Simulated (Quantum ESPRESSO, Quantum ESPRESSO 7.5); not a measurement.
## Rh(111), 5 layers against a metal electrode: a series in the charge of the slab

Wanted: a table for Rh(111), 5 layers against a metal electrode against the charge of the slab, and what can be fitted to it.

Method: plane-wave DFT, PBE, GBRV ultrasoft pseudopotentials, in Quantum ESPRESSO 7.5.

### 1. The starting structure

The structure is cubic, space group Fm-3m (No. 225). The conventional cell has a = 3.800 Å, b = 3.800 Å, c = 3.800 Å, α = 90.00°, β = 90.00°, γ = 90.00°. Rh has 12 Rh at 2.69 Å nearest.

Set-up: The slab is relaxed neutral, then held. ESM with bc3: vacuum below and a metal electrode about 6 Å above the top atoms. Cold smearing of 0.02 Ry. Charges are set per cell from the starting area. The slabs take the lattice constants of the bulk relaxed by the same program.

Members 2, 3, 4.5, 6, 7 and 8 took the same steps and show in the table alone.

### 2. Variable-cell relaxation of the reference

The bulk crystal is relaxed in cell and atoms; the members are built on its lattice constants.

Input file ref.vc.in:

```
&control
  prefix = 'ref.vc'
  outdir = './out'
  pseudo_dir = './pseudo'
  nstep = 40
  forc_conv_thr = 0.0003
  calculation = 'vc-relax'
/
&system
  ibrav = 0
  nat = 1
  ntyp = 1
  ecutwfc = 50
  ecutrho = 250
  occupations = 'smearing'
  smearing = 'mv'
  degauss = 0.02
/
&electrons
  conv_thr = 1e-09
  mixing_beta = 0.4
  electron_maxstep = 120
/
&ions
/
&cell
  press_conv_thr = 0.3
/
ATOMIC_SPECIES
  Rh  102.9055  rh_pbe_v1.4.uspp.F.UPF
CELL_PARAMETERS angstrom
  0.00000000000000 1.90000000000000 1.90000000000000
  1.90000000000000 0.00000000000000 1.90000000000000
  1.90000000000000 1.90000000000000 0.00000000000000
ATOMIC_POSITIONS crystal
  Rh  0.000000000000 0.000000000000 0.000000000000
K_POINTS automatic
  18 18 18 0 0 0
```

Command:

```
OMP_NUM_THREADS=1 mpirun -n 4 pw.x -nk 4 -in ref.vc.in > ref.vc.out
```

Log:

```text
Program PWSCF v.7.5 starts
[citation notice left out]

     Parallel version (MPI & OpenMP), running on       4 processor cores
     Number of MPI processes:                 4
     Threads/MPI process:                     1

     MPI processes distributed on     1 nodes
[...]
Current dimensions of program PWSCF are:
     Max number of different atomic species (ntypx) = 10
     Max number of k-points (npk) =  40000
     Max angular momentum in pseudopotentials (lmaxx) =  4
     Message from routine setup:
     using ibrav=0 with symmetry is DISCOURAGED, use correct ibrav instead

     K-points division:     npool     =       4
     Subspace diagonalization in iterative solution of the eigenvalue problem:
     a serial algorithm will be used

     G-vector sticks info
     --------------------
     sticks:   dense  smooth     PW     G-vecs:    dense   smooth      PW
     Sum         439     361    121                 6183     4477     893

     Using Slab Decomposition

     bravais-lattice index     =            0
     lattice parameter (alat)  =       5.0777  a.u.
     unit-cell volume          =      92.5737 (a.u.)^3
     number of atoms/cell      =            1
     number of atomic types    =            1
     number of electrons       =        15.00
     number of Kohn-Sham states=           12
     kinetic-energy cutoff     =      50.0000  Ry
     charge density cutoff     =     250.0000  Ry
     scf convergence threshold =      1.0E-09
     mixing beta               =       0.4000
     number of iterations used =            8  plain     mixing
     energy convergence thresh.=      1.0E-04
     force convergence thresh. =      3.0E-04
     press convergence thresh. =      3.0E-01
     Exchange-correlation=  SLA  PW   PBX  PBC
                           (   1   4   3   4   0   0   0)
     nstep                     =           40

     celldm(1)=   5.077705  celldm(2)=   0.000000  celldm(3)=   0.000000
     celldm(4)=   0.000000  celldm(5)=   0.000000  celldm(6)=   0.000000

     crystal axes: (cart. coord. in units of alat)
               a(1) = (   0.000000   0.707107   0.707107 )
               a(2) = (   0.707107   0.000000   0.707107 )
               a(3) = (   0.707107   0.707107   0.000000 )

     reciprocal axes: (cart. coord. in units 2 pi/alat)
               b(1) = ( -0.707107  0.707107  0.707107 )
               b(2) = (  0.707107 -0.707107  0.707107 )
               b(3) = (  0.707107  0.707107 -0.707107 )

     PseudoPot. # 1 for Rh read from file:
     ./pseudo/rh_pbe_v1.4.uspp.F.UPF
     Pseudo is Ultrasoft + core correction, Zval = 15.0
     Generated by new atomic code, or converted to UPF format
     Using radial grid of  969 points,  7 beta functions with:
                l(1) =   0
                l(2) =   0
                l(3) =   1
                l(4) =   1
                l(5) =   2
                l(6) =   2
                l(7) =   2
     Q(r) pseudized with  8 coefficients,  rinner =    1.200   1.200   1.200
                                                       1.200   1.200

     atomic species   valence    mass     pseudopotential
     Rh               15.00   102.90550     Rh( 1.00)

     48 Sym. Ops., with inversion, found

   Cartesian axes

     site n.     atom                  positions (alat units)
         1        Rh     tau(   1) = (   0.0000000   0.0000000   0.0000000  )

     number of k points=   195  Marzari-Vanderbilt smearing, width (Ry)=  0.0200

     Number of k-points >= 100: set verbosity='high' to print them.

     Dense  grid:     6183 G-vectors     FFT dimensions: (  25,  25,  25)

     Smooth grid:     4477 G-vectors     FFT dimensions: (  24,  24,  24)

     Estimated max dynamical RAM per process >      19.52 MB

     Estimated total dynamical RAM >      73.56 MB

     Initial potential from superposition of free atoms

     starting charge      14.4999, renormalised to      15.0000

     negative rho (up, down):  5.580E-02 0.000E+00
     Starting wfcs are   12 randomized atomic wfcs

     total cpu time spent up to now is        0.7 secs

     per-process dynamical memory:    17.2 Mb

     Self-consistent Calculation

     iteration #  1     ecut=    50.00 Ry     beta= 0.40
     Davidson diagonalization with overlap
     ethr =  1.00E-02,  avg # of iterations =  4.4

     negative rho (up, down):  5.669E-02 0.000E+00

     total cpu time spent up to now is        1.4 secs

     total energy              =    -171.10470072 Ry
     estimated scf accuracy    <       0.53202988 Ry

     iteration #  2     ecut=    50.00 Ry     beta= 0.40
[...]
negative rho (up, down):  5.692E-02 0.000E+00

[...]
total energy              =    -171.20112676 Ry
     estimated scf accuracy    <       0.00190862 Ry

     iteration #  3     ecut=    50.00 Ry     beta= 0.40
[...]
negative rho (up, down):  5.705E-02 0.000E+00

[...]
total energy              =    -171.20145278 Ry
     estimated scf accuracy    <       0.00050802 Ry

     iteration #  4     ecut=    50.00 Ry     beta= 0.40
[...]
negative rho (up, down):  5.704E-02 0.000E+00

[...]
total energy              =    -171.20147551 Ry
     estimated scf accuracy    <       0.00004137 Ry

     iteration #  5     ecut=    50.00 Ry     beta= 0.40
[...]
negative rho (up, down):  5.703E-02 0.000E+00

[...]
total energy              =    -171.20148147 Ry
     estimated scf accuracy    <       0.00000137 Ry

     iteration #  6     ecut=    50.00 Ry     beta= 0.40
[...]
negative rho (up, down):  5.703E-02 0.000E+00

[...]
total energy              =    -171.20148194 Ry
     estimated scf accuracy    <       0.00000037 Ry

     iteration #  7     ecut=    50.00 Ry     beta= 0.40
[...]
negative rho (up, down):  5.702E-02 0.000E+00

[...]
total energy              =    -171.20148199 Ry
     estimated scf accuracy    <       0.00000001 Ry

     iteration #  8     ecut=    50.00 Ry     beta= 0.40
[...]
negative rho (up, down):  5.702E-02 0.000E+00

[...]
End of self-consistent calculation

     Number of k-points >= 100: set verbosity='high' to print the bands.

     the Fermi energy is    21.4472 ev

!    total energy              =    -171.20148199 Ry
     estimated scf accuracy    <          6.7E-10 Ry
[...]
one-electron contribution =     -24.97585569 Ry
     hartree contribution      =      25.67488561 Ry
     xc contribution           =     -29.92710381 Ry
     ewald contribution        =    -141.97384412 Ry

     convergence has been achieved in   5 iterations

     negative rho (up, down):  5.757E-02 0.000E+00

     Forces acting on atoms (cartesian axes, Ry/au):

     atom    1 type  1   force =     0.00000000    0.00000000    0.00000000

     Total force =     0.000000     Total SCF correction =     0.000000

     Computing stress (Cartesian axis) and pressure

     negative rho (up, down):  5.757E-02 0.000E+00
          total   stress  (Ry/bohr**3)                   (kbar)     P=      -25.45
  -0.00017302  -0.00000000   0.00000000          -25.45       -0.00        0.00
   0.00000000  -0.00017302   0.00000000            0.00      -25.45        0.00
   0.00000000   0.00000000  -0.00017302            0.00        0.00      -25.45

     Energy error            =      4.6E-04 Ry
     Gradient error          =      0.0E+00 Ry/Bohr
     Cell gradient error     =      2.5E+01 kbar

     number of scf cycles    =   2
     number of bfgs steps    =   1

     enthalpy           old  =    -171.2014819907 Ry
     enthalpy           new  =    -171.2019406543 Ry

     CASE: enthalpy          _new < enthalpy          _old

     new trust radius        =       0.0062408127 bohr
     new conv_thr            =            1.0E-11 Ry

     new unit-cell volume =     94.99119 a.u.^3 (    14.07624 Ang^3 )
     density =     12.13950 g/cm^3

CELL_PARAMETERS (angstrom)
   0.000000000   1.916397410   1.916397410
   1.916397410   0.000000000   1.916397410
   1.916397410   1.916397410   0.000000000

ATOMIC_POSITIONS (crystal)
Rh               0.0000000000        0.0000000000        0.0000000000

[...]
NEW-OLD atomic charge density approx. for the potential
     New effective cutoffs (rho, wfc):  243.82   49.15

     negative rho (up, down):  5.739E-02 0.000E+00

     total cpu time spent up to now is        8.5 secs

     per-process dynamical memory:    26.2 Mb

     Self-consistent Calculation

     iteration #  1     ecut=    50.00 Ry     beta= 0.40
     Davidson diagonalization with overlap
     ethr =  1.00E-06,  avg # of iterations =  2.9

     Threshold (ethr) on eigenvalues was too large:
     Diagonalizing with lowered threshold

     Davidson diagonalization with overlap
     ethr =  3.33E-09,  avg # of iterations =  2.6

     negative rho (up, down):  5.741E-02 0.000E+00

     total cpu time spent up to now is        9.7 secs

     total energy              =    -171.20202512 Ry
     estimated scf accuracy    <       0.00000044 Ry

[...]
iteration #  5     ecut=    50.00 Ry     beta= 0.40
[...]
negative rho (up, down):  5.743E-02 0.000E+00

[...]
End of self-consistent calculation

     Number of k-points >= 100: set verbosity='high' to print the bands.

     the Fermi energy is    20.7375 ev

!    total energy              =    -171.20202515 Ry
     estimated scf accuracy    <          3.1E-13 Ry
     smearing contrib. (-TS)   =      -0.00001567 Ry
     internal energy E=F+TS    =    -171.20200948 Ry

     The total energy is F=E-TS. E is the sum of the following terms:
     one-electron contribution =     -24.30710574 Ry
     hartree contribution      =      25.46944100 Ry
     xc contribution           =     -29.93667938 Ry
     ewald contribution        =    -142.42766537 Ry

     convergence has been achieved in   5 iterations

     negative rho (up, down):  5.743E-02 0.000E+00

     Forces acting on atoms (cartesian axes, Ry/au):

     atom    1 type  1   force =     0.00000000    0.00000000    0.00000000

     Total force =     0.000000     Total SCF correction =     0.000000

     Computing stress (Cartesian axis) and pressure

     negative rho (up, down):  5.743E-02 0.000E+00
          total   stress  (Ry/bohr**3)                   (kbar)     P=       -1.48
  -0.00001004  -0.00000000  -0.00000000           -1.48       -0.00       -0.00
  -0.00000000  -0.00001004  -0.00000000           -0.00       -1.48       -0.00
  -0.00000000  -0.00000000  -0.00001004           -0.00       -0.00       -1.48

     Energy error            =      8.4E-05 Ry
     Gradient error          =      0.0E+00 Ry/Bohr
     Cell gradient error     =      1.5E+00 kbar

     number of scf cycles    =   3
     number of bfgs steps    =   2

     enthalpy           old  =    -171.2019406543 Ry
     enthalpy           new  =    -171.2020251455 Ry

     CASE: enthalpy          _new < enthalpy          _old

     new trust radius        =       0.0003812683 bohr
     new conv_thr            =            1.0E-11 Ry

     new unit-cell volume =     94.93546 a.u.^3 (    14.06798 Ang^3 )
     density =     12.14663 g/cm^3

CELL_PARAMETERS (angstrom)
   0.000000000   1.916022571   1.916022571
   1.916022571   0.000000000   1.916022571
   1.916022571   1.916022571   0.000000000

ATOMIC_POSITIONS (crystal)
Rh               0.0000000000        0.0000000000        0.0000000000

[...]
NEW-OLD atomic charge density approx. for the potential
     New effective cutoffs (rho, wfc):  243.92   49.17

     negative rho (up, down):  5.741E-02 0.000E+00

     total cpu time spent up to now is       11.8 secs

     per-process dynamical memory:    26.2 Mb

[...]
!    total energy              =    -171.20202542 Ry
[...]
Total force =     0.000000     Total SCF correction =     0.000000
[...]
Self-consistent Calculation

     iteration #  1     ecut=    50.00 Ry     beta= 0.40
     Davidson diagonalization with overlap
     c_bands:  1 eigenvalues not converged
     ethr =  1.00E-06,  avg # of iterations = 11.0

     negative rho (up, down):  5.718E-02 0.000E+00

     total cpu time spent up to now is       15.6 secs

     total energy              =    -171.09577931 Ry
     estimated scf accuracy    <       0.55715601 Ry

[...]
iteration #  9     ecut=    50.00 Ry     beta= 0.40
[...]
negative rho (up, down):  5.742E-02 0.000E+00

[...]
End of self-consistent calculation

     Number of k-points >= 100: set verbosity='high' to print the bands.

     the Fermi energy is    20.7535 ev

!    total energy              =    -171.20203516 Ry
     estimated scf accuracy    <          1.9E-12 Ry
     smearing contrib. (-TS)   =      -0.00001530 Ry
     internal energy E=F+TS    =    -171.20201986 Ry

     The total energy is F=E-TS. E is the sum of the following terms:
     one-electron contribution =     -24.26612352 Ry
     hartree contribution      =      25.45691298 Ry
     xc contribution           =     -29.93728029 Ry
     ewald contribution        =    -142.45552904 Ry

     convergence has been achieved in   9 iterations

     negative rho (up, down):  5.742E-02 0.000E+00

     Forces acting on atoms (cartesian axes, Ry/au):

     atom    1 type  1   force =     0.00000000    0.00000000    0.00000000

     Total force =     0.000000     Total SCF correction =     0.000000

     Computing stress (Cartesian axis) and pressure

     negative rho (up, down):  5.742E-02 0.000E+00
          total   stress  (Ry/bohr**3)                   (kbar)     P=       -0.11
  -0.00000075   0.00000000  -0.00000000           -0.11        0.00       -0.00
   0.00000000  -0.00000075  -0.00000000            0.00       -0.11       -0.00
  -0.00000000  -0.00000000  -0.00000075           -0.00       -0.00       -0.11

[...]
=------------------------------------------------------------------------------=
   JOB DONE.
=------------------------------------------------------------------------------=
```

It took 21 s on 4 MPI ranks of Arm Neoverse V1, shared host; peak memory 0.23 GiB; 82 s of CPU time.

Step by step:

| step | energy less that of the first step (eV) | largest force (eV/Å) | volume (Å³) |
| --- | --- | --- | --- |
| 1 | 0.0000 | 0.0000 | 13.72 |
| 2 | -0.0062 | 0.0000 | 14.21 |
| 3 | -0.0074 | 0.0000 | 14.08 |
| 4 | -0.0074 | 0.0000 | 14.07 |
| 5 | -0.0075 | 0.0000 | 14.07 |

| conventional cell, symmetrised | before | after | change |
| --- | --- | --- | --- |
| a (Å) | 3.800 | 3.832 | +0.8 % |
| b (Å) | 3.800 | 3.832 | +0.8 % |
| c (Å) | 3.800 | 3.832 | +0.8 % |
| volume (Å³/atom) | 13.72 | 14.07 | +2.6 % |

The relaxed structure:

```cif
data_structure
_symmetry_space_group_name_H-M 'P 1'
_symmetry_Int_Tables_number 1
_cell_length_a 2.7097
_cell_length_b 2.7097
_cell_length_c 2.7097
_cell_angle_alpha 60.000
_cell_angle_beta 60.000
_cell_angle_gamma 60.000
_cell_volume 14.07
loop_
_atom_site_label
_atom_site_type_symbol
_atom_site_fract_x
_atom_site_fract_y
_atom_site_fract_z
_atom_site_occupancy
Rh1 Rh 0.00000 0.00000 0.00000 1
```

 The last row is no step: it is a fresh SCF in the final cell with a new plane-wave basis, -0 meV from the row before.

Read from the output:

```
free energy  : -2329.3224 eV
Fermi energy : 20.75 eV
```

(Continued in part 2 of 4.)

[Logs are printed without paths, hosts, clocks, repeated set-up lines and the standing remarks that a program may print on its own settings, such as how far it seeks lower states.]

[Hosts, paths, dates, database ids (printed as entryN), source tags and the programs' standing remarks are cut or masked in the printed files.]

[Maps of the electrostatic potential energy from the unnamed code leave out the sawtooth potential of an applied field or a dipole correction, so their vacuum need not be flat; planar profiles and work functions include it.]
